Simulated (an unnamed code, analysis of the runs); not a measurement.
# Scatterers in a linear W chain, part 3 of 4

Which defect blocks the current most, and in which spin?

unnamed code; DFT LDA, plane waves, PAW; relaxation of a chain's period (the session's first sound run).

So far, absolute moment (μB): step 4 (relaxing the junction, 14 atoms) 5.08.

**5. The open system**

This step: DFT LDA, plane waves, PAW; transmission of a junction in a chain (unnamed code).

The cell is now read as a scatterer between two semi-infinite leads, named by two sites one period apart. The scattering states in its self-consistent potential are matched to the leads' states at each energy. One point across is taken, as for a wire in vacuum.

input.yaml reads:

```yaml
crystal:
  lattice:
    - [7.5, 0.0, 0.0]
    - [0.0, 7.5, 0.0]
    - [0.0, 0.0, 29.5434653445]
  atoms:
    - { symbol: W, position: [0.5, 0.5, 0.0] }
    - { symbol: W, position: [0.5, 0.5, 0.075826597] }
    - { symbol: W, position: [0.5, 0.5, 0.151653194] }
    - { symbol: W, position: [0.5, 0.5, 0.227479791] }
    - { symbol: W, position: [0.5, 0.5, 0.2978972103], spin: -0.15 }
    - { symbol: W, position: [0.5, 0.5, 0.3814268602] }
    - { symbol: W, position: [0.5, 0.5, 0.4491169949] }
    - { symbol: W, position: [0.5, 0.5, 0.6233494903], spin: -0.17 }
    - { symbol: W, position: [0.5, 0.5, 0.6919838769], spin: 0.11 }
    - { symbol: W, position: [0.5, 0.5, 0.772520209] }
    - { symbol: W, position: [0.5, 0.5, 0.848346806] }
    - { symbol: W, position: [0.5, 0.5, 0.924173403] }
    - { symbol: C, position: [0.5, 0.5, 0.5171742712] }
    - { symbol: "N", position: [0.5, 0.5, 0.5569461794] }
magnetization:
  spin_polarized: true
kpoints:
  mp_grid: { grid: [1, 1, 5] }
scf:
  occupations: { method: fermi_dirac, width: 0.05 }
hamiltonian:
  xc: lda
output:
  transmission:
    e_range: [-2, 2]
    de: 0.035
    kmesh: [1, 1]
    reduced_basis: true
    leads: [[11, 0]]
  dos: { projected: true, e_range: [-4, 3] }
  write_potential: true
  write_density: true
  volumetric_format: npy
  elf: true
```

Started as:

```bash
dft run input.yaml --threads 4 --pin off --max-ram 8192MiB --backend cpu --events-out ev --progress --plain --runs-dir out
```

Numbers of over 12 decimals in the logs are rounded to 6 here.

The program printed:

```text
[...]
Crystal: 14 atoms, lattice volume = 1661.820 Å³
Basis set: ecut = 420 eV, 32563 PW (Γ)
Bands: 107, of which v1, the nominal top of the filled ones, is band 89 counted from 1 (88 counted from 0)
Symmetry: 8 space group operations
[...]
k-points: 3 of 5 (time reversal used)
[...]
Starting moments: Σ|m| = 0.43 μB on 3 of 14 sites
[...]
SCF iter   1: F=—  HF=-122108.943195 eV  |F-HF|=—  |Δ(HF+E_count)|=         —  Δρ=1.83e-2 (↑1.83e-2 ↓1.83e-2)  dr2=5.00e1  dr2_m=5.25e-2  M=-0.833 μB ∫|m|=0.927 μB  β_m=0.30  ethr=3.10e-3  ⟨swp⟩=7.0  Hψ=2657  notcnv=0
[...]
SCF iter  66: F=-122099.503853 eV  HF=-122099.503853 eV  |F-HF|=3.02e-8  |Δ(HF+E_count)|=   1.19e-9  Δρ=3.12e-7 (↑3.12e-7 ↓2.52e-7)  dr2=3.14e-8  dr2_m=2.68e-10  M=2.285 μB ∫|m|=5.123 μB  ethr=7.28e-12  ⟨swp⟩=1.0  Hψ=1520  notcnv=0
SCF 1 converged in 66 iterations: F = -122099.503853 eV  dr2 = 3.14e-8
[...]
the search or the solves at the SCF's close seem to have found levels that the self-consistency loop had missed (the run counts 4). By its estimate they hold under 1e-12 electrons; where the run keeps them, the occupations were computed again with them
transmission: 74 of 444 steps passed
transmission: 111 of 444 steps passed
[...]
transmission: 444 of 444 steps passed
SCF converged after 66 iterations
Magnetization: 2.2847 μB (89.6423 up, 87.3577 down)
Absolute magnetization: 5.1257 μB (∫|ρ↑−ρ↓|, with the PAW one-centre terms)
[...]
Per-site moments (μB) at R_I (Å): [(0.256202, 0.924074), (-0.247485, 0.924074), (0.403871, 0.924074), (-0.127075, 0.858155), (0.158370, 0.858155), (-0.00145706, 0.824918), (0.014105, 0.824918), (0.172452, 0.809236), (-0.110765, 0.836425), (0.557953, 0.924074), (-0.185350, 0.924074), (0.124914, 0.924074), (0.0034171, 0.484687), (0.000383823, 0.484687)]
Free energy (F): -122099.503853 eV
[...]
Internal energy: -122099.311673 eV  (E = F + TS)
E sigma→0 (E₀):  -122099.407763 eV
Entropy (-TS):   -0.192181 eV (-13.727 meV/atom)
Fermi energy:    -1.483853 eV
[...]
--- Band table (eV; the first three rows and the last of 6) ---
  k-point 0 ↑: bands = [... 85 lower, -1.7182, -1.5675, -1.5675, -1.5010, -1.4792, -1.4742, -1.2123, -1.0490, ... 14 higher]
  k-point 1 ↑: bands = [... 85 lower, -1.7173, -1.6419, -1.6419, -1.5112, -1.5017, -1.4798, -1.2175, -1.0315, ... 14 higher]
  k-point 2 ↑: bands = [... 85 lower, -1.7427, -1.7381, -1.7159, -1.5687, -1.5029, -1.4807, -1.2259, -1.0308, ... 14 higher]
  k-point 2 ↓: bands = [... 85 lower, -1.6908, -1.6120, -1.6120, -1.4010, -1.2113, -1.1955, -1.1614, -0.7268, ... 14 higher]
--- Transmission ---
  basis      : 497 plane waves across, 37 finite elements along
  points     : 1, standing for a mesh of 1 x 1
[...]
crystal 0  : W1, at the sites [11, 0], period 2.2402 Å, over 6.72 Å; its Hamiltonian steps by up to 160.7 meV: too much for a lead, lay more layers or, if its atoms are ordered, name the step of that order
[...]
filled         : 22.9 meV under the level at which it is neutral
    channels       : 6.000000e0 up, 6.000000e0 down
[...]
junction   : crystal 0 to crystal 0, -1.82 to 25.49 Å
    transmission   : 2.806299e-1 up, 3.555906e-1 down
    error estimate : 4.911361e-5 up, 5.876262e-5 down from the reduction of the transverse basis, at the most 2.179190e-3 at 1.815000 eV
    conductance    : 4.4822e13 S/m² at 300 K (4.4918e13 on every other energy)
    error estimate : 0.2 % from the energy spacing and 0.0 % from band edges of the leads and from resonances (wavevectors taken as independent; lower de), 0.0 % from the reduction of the transverse basis, 63.5 % from the steps of its leads' Hamiltonians or their offsets (lay more layers), 6.2 % from the distance to neutral
    resistance     : 2.1082e-2 Ω µm² beyond half of each lead's own
```

Wall time 13 min (4 threads of AMD EPYC 7571, shared host); peak memory 3.7 GiB.

This step gave:

```yaml
energy_at_zero_smearing: -122099.4078 eV
total_moment: 2.285 μB
absolute_moment: 5.126 μB
transmission_at_the_energy_nearest_the_fermi_level_spin_up: 0.2806
transmission_at_the_energy_nearest_the_fermi_level_spin_down: 0.3556
channels_at_the_energy_nearest_the_fermi_level_spin_up: 6
channels_at_the_energy_nearest_the_fermi_level_spin_down: 6
step_of_the_lead_s_hamiltonian: 160.7 meV
conductance_of_the_junction: 0.3254 G₀
```

The transmission by energy, zero at the Fermi level:

```csv
energy (eV),spin up,spin down
-2.00,0.217,0.170
-1.90,0.190,0.134
-1.79,0.169,0.110
-1.69,0.152,0.0947
-1.58,0.138,0.0848
-1.48,0.126,0.0783
-1.37,0.117,0.0739
-1.23,0.108,0.0709
-1.12,0.105,0.0704
-1.02,0.103,0.0715
-0.92,0.102,0.0744
-0.81,0.104,0.0796
-0.70,0.108,0.0878
-0.60,0.115,0.102
-0.49,0.125,0.122
-0.39,0.139,0.142
-0.28,0.161,0.176
-0.18,0.193,0.225
-0.07,0.239,0.294
-0.01,0.281,0.356
0.07,0.335,0.432
0.17,0.447,0.580
0.28,0.611,0.775
0.38,0.842,1.02
0.48,1.15,1.29
0.59,1.49,1.58
0.69,1.80,1.82
0.80,1.98,1.98
0.87,2.01,2.02
0.91,2.00,2.02
1.01,1.91,1.96
1.11,1.79,1.85
1.22,1.68,1.71
1.36,1.60,1.56
1.47,1.60,1.51
1.57,1.66,1.53
1.68,1.75,1.61
1.75,1.77,1.67
1.78,1.74,1.68
1.89,1.37,1.57
1.99,0.462,1.11
```

Open channels of the lead against energy, zero at the Fermi level:

```csv
energy (eV),spin up,spin down
-2.000,4,4
-1.895,4,4
-1.790,4,4
-1.685,4,4
-1.615,4,4
-1.510,4,4
-1.405,4,4
-1.300,4,4
-1.195,4,4
-1.090,4,4
-0.985,4,4
-0.915,4,4
-0.810,6,4
-0.705,6,6
-0.600,6,6
-0.495,6,6
-0.390,6,6
-0.285,6,6
-0.215,6,6
-0.110,6,6
-0.005,6,6
0.100,6,6
0.205,6,6
0.310,6,6
0.415,6,6
0.485,6,6
0.590,6,6
0.695,6,6
0.800,6,6
0.905,6,6
1.010,6,6
1.115,6,6
1.185,6,6
1.290,6,6
1.395,6,6
1.500,6,6
1.605,6,6
1.710,6,6
1.815,6,6
1.885,4,6
```

Projected DOS an atom over height of the atomic layer and energy from the Fermi level. Layers: W W W W W W W C N W W W W W (hydrogen named only where alone); broadened by a Gaussian of 0.15 eV, since few k-points sample the long cell.

Ten even steps from '_' (0.00 states/eV) to '@' (3.79 states/eV), each cell a mean:
```
++++--++--%%##....++++--++++
==##::++======....==--==##--
--==----------....--::====--
----==::--::::::..::..==----
++====::==......__--..++====
++==**::**..::____--..**--++
++****--##::--____++::##++++
++++==++==++**____%%##++++++
##******++@@%%____##%%##**%%
**++%%++##++==____----##++**
==::**..==__..____::..++::==
::::::..::________..__::::..
..::__....________..__..::__
::==..--::::--____----..==::
==**====--++==____++**--**++
::::--==--++--____::==::::--
::..::--..==--____::==....--
::::::::..----____::==::..::
==--....::==--____::++==----
==--::==++==::____..====----
..::--++==--..____________..
____________________________
```
Columns: height of the atomic layer (Å) from 0 to 27.3 (not evenly spaced); rows upwards: energy from the Fermi level (eV) from -3.98 to 1.47.

Site moment by atom:

```csv
atom,site moment (μB)
W1,0.256
W2,-0.247
W3,0.404
W4,-0.127
W5,0.158
W6,-0.001
W7,0.014
W8,0.172
W9,-0.111
W10,0.558
W11,-0.185
W12,0.125
C13,0.003
N14,0.000
```

Spin density in the ca plane at fractional y = 0.500, with atoms of W and C and N within 0.2 Å of it.

Values in e/Å³, 11 rows by 16 columns, each cell a mean:
```
 0.00  0.00  0.00  0.00  0.00  0.00  0.00  0.00  0.00  0.00  0.00  0.00  0.00  0.00  0.00  0.00
 0.00  0.00  0.00  0.00  0.00  0.00  0.00  0.00  0.00  0.00  0.00  0.00  0.00  0.00  0.00  0.00
 0.00  0.00  0.00  0.00  0.00  0.00  0.00  0.00  0.00  0.00  0.00  0.00  0.00  0.00  0.01  0.01
 0.01  0.02  0.00  0.00  0.00  0.00  0.00  0.00  0.00  0.00  0.02  0.01 -0.01 -0.01  0.03  0.05
 0.03  0.04  0.01  0.00  0.01  0.01  0.00  0.00  0.00  0.00  0.06  0.03 -0.03 -0.01  0.08  0.14
 0.03  0.03  0.01  0.00  0.01  0.01  0.00  0.01  0.00  0.01  0.04  0.02 -0.02  0.00  0.06  0.10
 0.03  0.04  0.01  0.00  0.00  0.00  0.00  0.00  0.00  0.00  0.06  0.03 -0.03 -0.01  0.07  0.13
 0.01  0.01  0.00  0.00  0.00  0.00  0.00  0.00  0.00  0.00  0.01  0.01 -0.01  0.00  0.02  0.03
 0.00  0.00  0.00  0.00  0.00  0.00  0.00  0.00  0.00  0.00  0.00  0.00  0.00  0.00  0.00  0.00
 0.00  0.00  0.00  0.00  0.00  0.00  0.00  0.00  0.00  0.00  0.00  0.00  0.00  0.00  0.00  0.00
 0.00  0.00  0.00  0.00  0.00  0.00  0.00  0.00  0.00  0.00  0.00  0.00  0.00  0.00  0.00  0.00
```
Columns run along c (16.0 Å, from fractional 0.27 to 0.81 of the cell), rows up along a (7.5 Å). Atoms in or near the plane, at fractional coordinates: W at (0.30, 0.50), W at (0.38, 0.50), W at (0.45, 0.50), W at (0.62, 0.50), W at (0.69, 0.50), W at (0.77, 0.50), C at (0.52, 0.50), N at (0.56, 0.50).

Electrostatic potential energy in the ca plane at fractional y = 0.500, with atoms of W and C and N within 0.2 Å of it. With pseudopotentials it is smooth inside the atoms' cores, unlike the true potential.

Values in eV, 11 rows by 16 columns, each cell a mean:
```
  3   3   3   3   3   3   3   3   3   3   3   3   3   3   3   3
  3   3   3   3   3   3   3   3   3   3   3   3   3   3   3   3
  2   3   2   2   2   2   3   2   2   3   3   2   2   3   2   2
 -5  -1  -5  -2  -3  -5  -2  -5   0   1   2  -2  -5  -1  -5  -1
-46 -22 -44 -22 -26 -42 -28 -42 -12 -23 -23 -19 -46 -23 -46 -12
-64 -37 -63 -35 -40 -60 -45 -60 -27 -55 -55 -32 -64 -39 -65 -22
-32 -14 -30 -14 -17 -28 -18 -29  -6 -10 -10 -12 -31 -14 -32  -8
 -1   1  -1   0   0  -1   0  -2   1   2   2   0  -1   1  -1   1
  3   3   3   3   3   3   3   2   3   3   3   2   3   3   3   3
  3   3   3   3   3   3   3   3   3   3   3   3   3   3   3   3
  3   3   3   3   3   3   3   3   3   3   3   3   3   3   3   3
```
Columns run along c (16.0 Å, from fractional 0.21 to 0.75 of the cell; values clipped at the 3rd and 97th percentile), rows up along a (7.5 Å). Atoms in or near the plane, at fractional coordinates: W at (0.23, 0.50), W at (0.30, 0.50), W at (0.38, 0.50), W at (0.45, 0.50), W at (0.62, 0.50), W at (0.69, 0.50), C at (0.52, 0.50), N at (0.56, 0.50).

ELF in the ca plane at fractional y = 0.500, with atoms of W and C and N within 0.2 Å of it. It is the smooth field of the valence electrons, not physical close to the nuclei.

Values, 11 rows by 16 columns, each cell a mean:
```
0.03 0.05 0.06 0.02 0.02 0.07 0.12 0.09 0.01 0.00 0.00 0.05 0.16 0.09 0.03 0.02
0.11 0.19 0.13 0.07 0.07 0.19 0.25 0.10 0.02 0.00 0.00 0.06 0.21 0.26 0.11 0.08
0.22 0.43 0.26 0.20 0.19 0.33 0.44 0.17 0.09 0.07 0.05 0.10 0.31 0.49 0.21 0.25
0.23 0.45 0.28 0.31 0.27 0.32 0.44 0.21 0.35 0.39 0.38 0.17 0.30 0.48 0.22 0.37
0.57 0.42 0.56 0.45 0.47 0.54 0.45 0.54 0.60 0.66 0.73 0.42 0.57 0.42 0.57 0.38
0.41 0.48 0.42 0.49 0.50 0.43 0.46 0.43 0.62 0.51 0.53 0.52 0.42 0.47 0.40 0.43
0.48 0.40 0.48 0.40 0.40 0.47 0.43 0.46 0.56 0.64 0.70 0.34 0.50 0.41 0.48 0.37
0.22 0.47 0.27 0.29 0.25 0.33 0.46 0.19 0.25 0.26 0.24 0.14 0.30 0.51 0.21 0.36
0.20 0.36 0.23 0.16 0.15 0.30 0.40 0.15 0.06 0.03 0.02 0.08 0.29 0.43 0.18 0.19
0.08 0.13 0.10 0.04 0.05 0.14 0.20 0.09 0.01 0.00 0.00 0.05 0.19 0.20 0.08 0.05
0.02 0.03 0.05 0.01 0.01 0.06 0.10 0.09 0.00 0.00 0.00 0.06 0.14 0.06 0.02 0.01
```
Columns run along c (16.0 Å, from fractional 0.21 to 0.75 of the cell), rows up along a (7.5 Å). Atoms in or near the plane, at fractional coordinates: W at (0.23, 0.50), W at (0.30, 0.50), W at (0.38, 0.50), W at (0.45, 0.50), W at (0.62, 0.50), W at (0.69, 0.50), C at (0.52, 0.50), N at (0.56, 0.50).

By hand: the program gives 4.4822 × 10^13 S/m² over the cell's cross-section of 56.25 Å² = 5.625 × 10^-19 m², so one cell conducts 2.521 × 10^-5 S. Divided by G0 = 2e²/h = 7.748 × 10^-5 S this is 0.325 G0, a resistance of 39.7 kΩ.

The conductance is 0.325 G₀, with 6 spin-up and 6 spin-down channels open in the lead. The lead's Hamiltonian steps by 160.7 meV, which the program calls too much for a lead. The largest term of the program's error estimate is 64 %.

**6. Conductance and thermopower from T(E)**

This step: Landauer integrals over the computed T(E), interpolated linearly between its energies (analysis of the runs above).

Conductance and thermopower are moments of T(E) over the thermal window; sliding the window along E stands for a gate that leaves T(E) rigid.

This step gave:

- conductance at 300 K, interpolated from T(E): 0.3257 G₀
- thermopower at 300 K: -19.26 μV/K
- Lorenz number over L0: 1.015
- spin polarisation of the transmission: -11.86 %

T(E) held rigid; rough near sharp steps of T(E). Conductance at 300 K against shift of the leads' level:

```csv
shift of the leads' level (eV),conductance at 300 K (G₀)
-1.65,0.120
-1.55,0.109
-1.45,0.101
-1.40,0.0973
-1.30,0.0922
-1.20,0.0890
-1.10,0.0874
-1.05,0.0872
-0.95,0.0879
-0.85,0.0904
-0.75,0.0955
-0.65,0.103
-0.60,0.109
-0.50,0.123
-0.40,0.140
-0.30,0.165
-0.20,0.202
-0.15,0.225
-0.05,0.286
0.05,0.372
0.15,0.491
0.20,0.565
0.30,0.750
0.40,0.987
0.50,1.27
0.60,1.56
0.65,1.69
0.75,1.90
0.85,2.00
0.95,1.98
1.05,1.89
1.10,1.84
1.20,1.72
1.30,1.62
1.40,1.57
1.45,1.56
1.55,1.59
1.65,1.65
```

T(E) held rigid; rough near sharp steps of T(E). The thermopower at 300 K by shift of the leads' level:

shift of the leads' level (eV), thermopower at 300 K (μV/K) and a bar from the least value:
```
     -1.6        6.8 ##############################
     -1.4        4.6 ############################
     -1.2        1.9 #########################
     -1.0       -0.6 ######################
     -0.8       -4.0 ##################
     -0.6       -8.4 #############
     -0.4      -10.8 ###########
     -0.2      -15.8 #####
      0.0      -19.3 ##
      0.2      -20.9 
      0.4      -19.3 ##
      0.6      -13.1 ########
      0.8       -3.5 ###################
      1.0        3.3 ##########################
      1.2        4.6 ############################
      1.4        1.4 ########################
      1.6       -3.0 ###################
```

The two levels move by half the bias each and T(E) is held rigid. Current from the zero-bias T(E) against bias:

```csv
bias (V),current from the zero-bias T(E) (μA)
0.000,0
0.100,2.53
0.200,5.12
0.300,7.82
0.400,10.7
0.500,13.8
0.600,17.2
0.700,20.9
0.800,25.0
0.900,29.6
1.000,34.8
1.100,40.4
1.200,46.6
1.300,53.3
1.400,60.5
1.500,68.1
1.600,75.9
1.700,84.0
1.800,92.1
1.900,100
2.000,108
```

By hand, Mott's formula: S = −(π²k²T/3e) d ln T/dE, and π²k²T/3e = 7.33 μV/K × eV at 300 K. The computed T is 0.533 at -0.075 eV and 0.767 at +0.065 eV (both spins added), so d ln T/dE ≈ 2.60 per eV and S ≈ -19.1 μV/K, against -19.3 from the integrals.

The thermopower is -19.3 μV/K. The Lorenz ratio is 1.01, where the Wiedemann-Franz law gives 1. Moving the level by up to 0.1 eV either way gives -20 to -18 μV/K.

(Part 3 of 4 ends here.)

[Logs are printed without paths, hosts, clocks, repeated set-up lines and the standing remarks that a program may print on its own settings, such as how far it seeks lower states.]

[Hosts, paths, dates, database ids (printed as entryN), source tags and the programs' standing remarks are cut or masked in the printed files.]
